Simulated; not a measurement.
## λ, α²F and ρ(T) of CoRe in the Bh ordering: relaxing cell and atoms

DFT PBEsol, scalar-relativistic, plane waves, PAW.

The structure was built from a prototype and need not be the compound's stable phase.

It takes space group P-6m2 (No. 187, hexagonal). Conventional cell: a = 2.644 Å, b = 2.644 Å, c = 4.109 Å, α = 90.00°, β = 90.00°, γ = 120.00°. Nearest to Co lie 6 Re at 2.56 Å and 6 Co at 2.64 Å. Nearest to Re lie 6 Co at 2.56 Å and 6 Re at 2.64 Å. Farther neighbours are not listed.

Relaxation path:

```csv
step,energy less that of the first step (eV),largest force component (eV/Å),pressure (GPa),volume (Å³)
1,0.0000,0.0000,-0.51,24.87
2,-0.0005,0.0000,-0.01,24.83
3,-0.0005,0.0000,-0.02,24.83
4,-0.0005,0.0000,-0.02,24.83
```

The log counts 1 steps on a newly chosen plane-wave basis, not all of them marked here; energy and pressure can jump at such steps.

```csv
"conventional cell, symmetrised",before,after,change
a (Å),2.644,2.646,+0.1 %
b (Å),2.644,2.646,+0.1 %
c (Å),4.109,4.094,-0.4 %
volume (Å³/atom),12.44,12.42,-0.2 %
```

Final coordinates:

```xyz
2
Lattice="2.6465 0.0000 0.0000 -1.3232 2.2919 0.0000 0.0000 0.0000 4.0941" Properties=species:S:1:pos:R:3 pbc="T T T"
Co    0.0000    1.5279    1.0235
Re    1.3232    0.7640    3.0706
```

Numbers from this step:

```
pressure        : -0.01725 GPa
volume per atom : 12.42 Å³
```

What was run to get this?

The system, level and task follow from the heading and the kind of results. Meshes, cutoffs and thresholds can't be read from the results; these are the ones that the run used.

File input.yaml:

```yaml
crystal:
  lattice:
    - [2.6439570511, -2.899e-06, 0.0]
    - [-1.321976015, 2.2897354223, 0.0]
    - [0.0, 0.0, 4.108661296]
  atoms:
    - { symbol: Co, position: [0.3333333333, 0.6666666667, 0.25], spin: 0.38 }
    - { symbol: Re, position: [0.6666666667, 0.3333333333, 0.75] }
kpoints:
  mp_grid: { grid: [12, 12, 8] }
hamiltonian:
  xc: pbesol
scf:
  occupations: { method: gaussian, width: 0.1 }
output:
  forces: true
  stress: true
  eigenvalues: true
  populations: true
magnetization:
  spin_polarized: true
relax:
  adjacent_minimum: "off"
  f_tol: 0.005
  max_steps: 80
  cell: { stress_tol: 0.05 }
```

Run with:

```sh
dft run input.yaml --threads 4 --pin off --max-ram 8192MiB --backend cpu --events-out ev --progress --plain --runs-dir out
```

Measured cost of this study's runs, whether or not they are used above (CoRe, cutoff 420 eV), all on 4 threads of Arm Neoverse V2, shared host:

| run | level | atoms | k-mesh | q-mesh | supercell | dense mesh | runs | wall time |
| --- | --- | --- | --- | --- | --- | --- | --- | --- |
| SCF | PBEsol, spin-polarised | 2 | 9×9×4 | – | – | – | 1 | 2.4 s |
| cell relaxation | PBEsol, spin-polarised | 2 | 9×9×6 | – | – | – | 1 | 11 s |
| cell relaxation | PBEsol, spin-polarised | 2 | 12×12×8 | – | – | – | 1 | 16 s |
| cell relaxation | PBEsol | 2 | 12×12×8 | – | – | – | 1 | 5.1 s |
| DFPT phonons | PBEsol | 2 | 8×8×4 | 2×2×1 | – | – | 1 | 11 s |
| DFPT phonons and electron-phonon coupling | PBEsol | 2 | 8×8×4 | 2×2×1 | – | 12×12×8 | 2 | 50 s each |
| DFPT phonons and electron-phonon coupling | PBEsol | 2 | 9×9×6 | 3×3×2 | – | 18×18×8 | 1 | 3.4 min |
| cell relaxation | PBEsol+D3(BJ) | 2 | 12×12×8 | – | – | – | 1 | 9.4 s |
| finite-displacement phonons and electron-phonon coupling | PBEsol+D3(BJ) | 2 in the unit cell | 8×8×4 | – | 2×2×1 | 12×12×8 | 1 | 50 s |
| DFPT phonons and electron-phonon coupling | PBEsol | 2 | 12×12×6 | 3×3×2 | – | 24×24×12 | 1 | 6 min |

[Logs are printed without paths, hosts, clocks, repeated set-up lines and the standing remarks that a program may print on its own settings, such as how far it seeks lower states.]

[Hosts, paths, dates, database ids (printed as entryN), source tags and the programs' standing remarks are cut or masked in the printed files.]
